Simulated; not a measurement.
# Sc2NOF MXene bilayer, AA: dipole of the cell against applied field, fitted and tested on a withheld row

System: Sc2NOF MXene bilayer, AA, 2 F, 4 Sc, 2 N and 2 O in the cell. Cell as run: a = 3.199, b = 3.199, c = 28.650 Å, angles 90.0, 90.0, 120.0°, 10 atoms. From the study “Sc2NOF MXene bilayer (AA) in a perpendicular field”.

Method: plane-wave DFT, LDA, built-in PAW (set soft_1); response to a field along the normal, atoms held; PAW set soft_1. The program's warnings: xc potential rough in thin density. Semilocal functionals give gaps that are too small, and excitons are not included.

Results; the value marked ? is withheld:

```csv
applied field (V/Å),dipole of the cell (e·Å)
-0.25,-0.2138
-0.03,-0.1113
0,-0.0973
0.03,-0.0833
0.15,-0.0275
0.25,?
```

Q: What dipole of the cell should the row at applied field = 0.25 V/Å hold? Fit a suitable law to the other rows.

**Law.** In a weak field the induced dipole is proportional to the field, so the points should lie on a straight line whose intercept is the permanent dipole. In symbols, p = c0 + c1 F, with dipole of the cell in e·Å.

**Fit.** Least squares on 5 rows: the means are -0.02 for F and -0.10664 for the value; the sums about the means are Sxx = 0.0848 and Sxy = 0.039501. So c1 = Sxy/Sxx = 0.465814 and c0 = -0.10664 − c1 × (-0.02) = -0.097324.

```csv
applied field (V/Å),computed,fit,computed − fit
-0.25,-0.2138,-0.21378,-0.00002
-0.03,-0.1113,-0.11130,0.00000
0,-0.0973,-0.09732,0.00002
0.03,-0.0833,-0.08335,0.00005
0.15,-0.0275,-0.02745,-0.00005
```

The slope, 0.466 e Å²/V, is the response of the cell; times 14.40 eV Å it is a polarisability volume α of 6.71 Å³. Over the cell's area of 8.862 Å², 4πα/A = 9.51 Å, which in a slab model is d (1 − 1/ε).

**Prediction.** At applied field = 0.25 V/Å the law predicts 0.01913 e·Å. The computed value is 0.0191 e·Å, within one unit of its last digit of the prediction. The row lies beyond the fitted rows, so this is an extrapolation. The miss is of the size of the rounding of the printed values.

Wall times in the study that this comes from, which may hold more runs than are used here (LDA, Sc2NOF, 10 atoms, k-mesh 18×18×1, cutoff 420 eV), all on 4 threads of Arm Neoverse V2, shared host:

| run | runs | wall time |
| --- | --- | --- |
| SCF, bands and DOS | 2 | 43 to 44 s each |
| SCF and bands | 4 | 28 to 30 s each |

[Logs are printed without paths, hosts, clocks, repeated set-up lines and the standing remarks that a program may print on its own settings, such as how far it seeks lower states.]

[Hosts, paths, dates, database ids (printed as entryN), source tags and the programs' standing remarks are cut or masked in the printed files.]

[Maps of the electrostatic potential energy from the program leave out the sawtooth potential of an applied field or a dipole correction, so their vacuum need not be flat; planar profiles and work functions include it.]
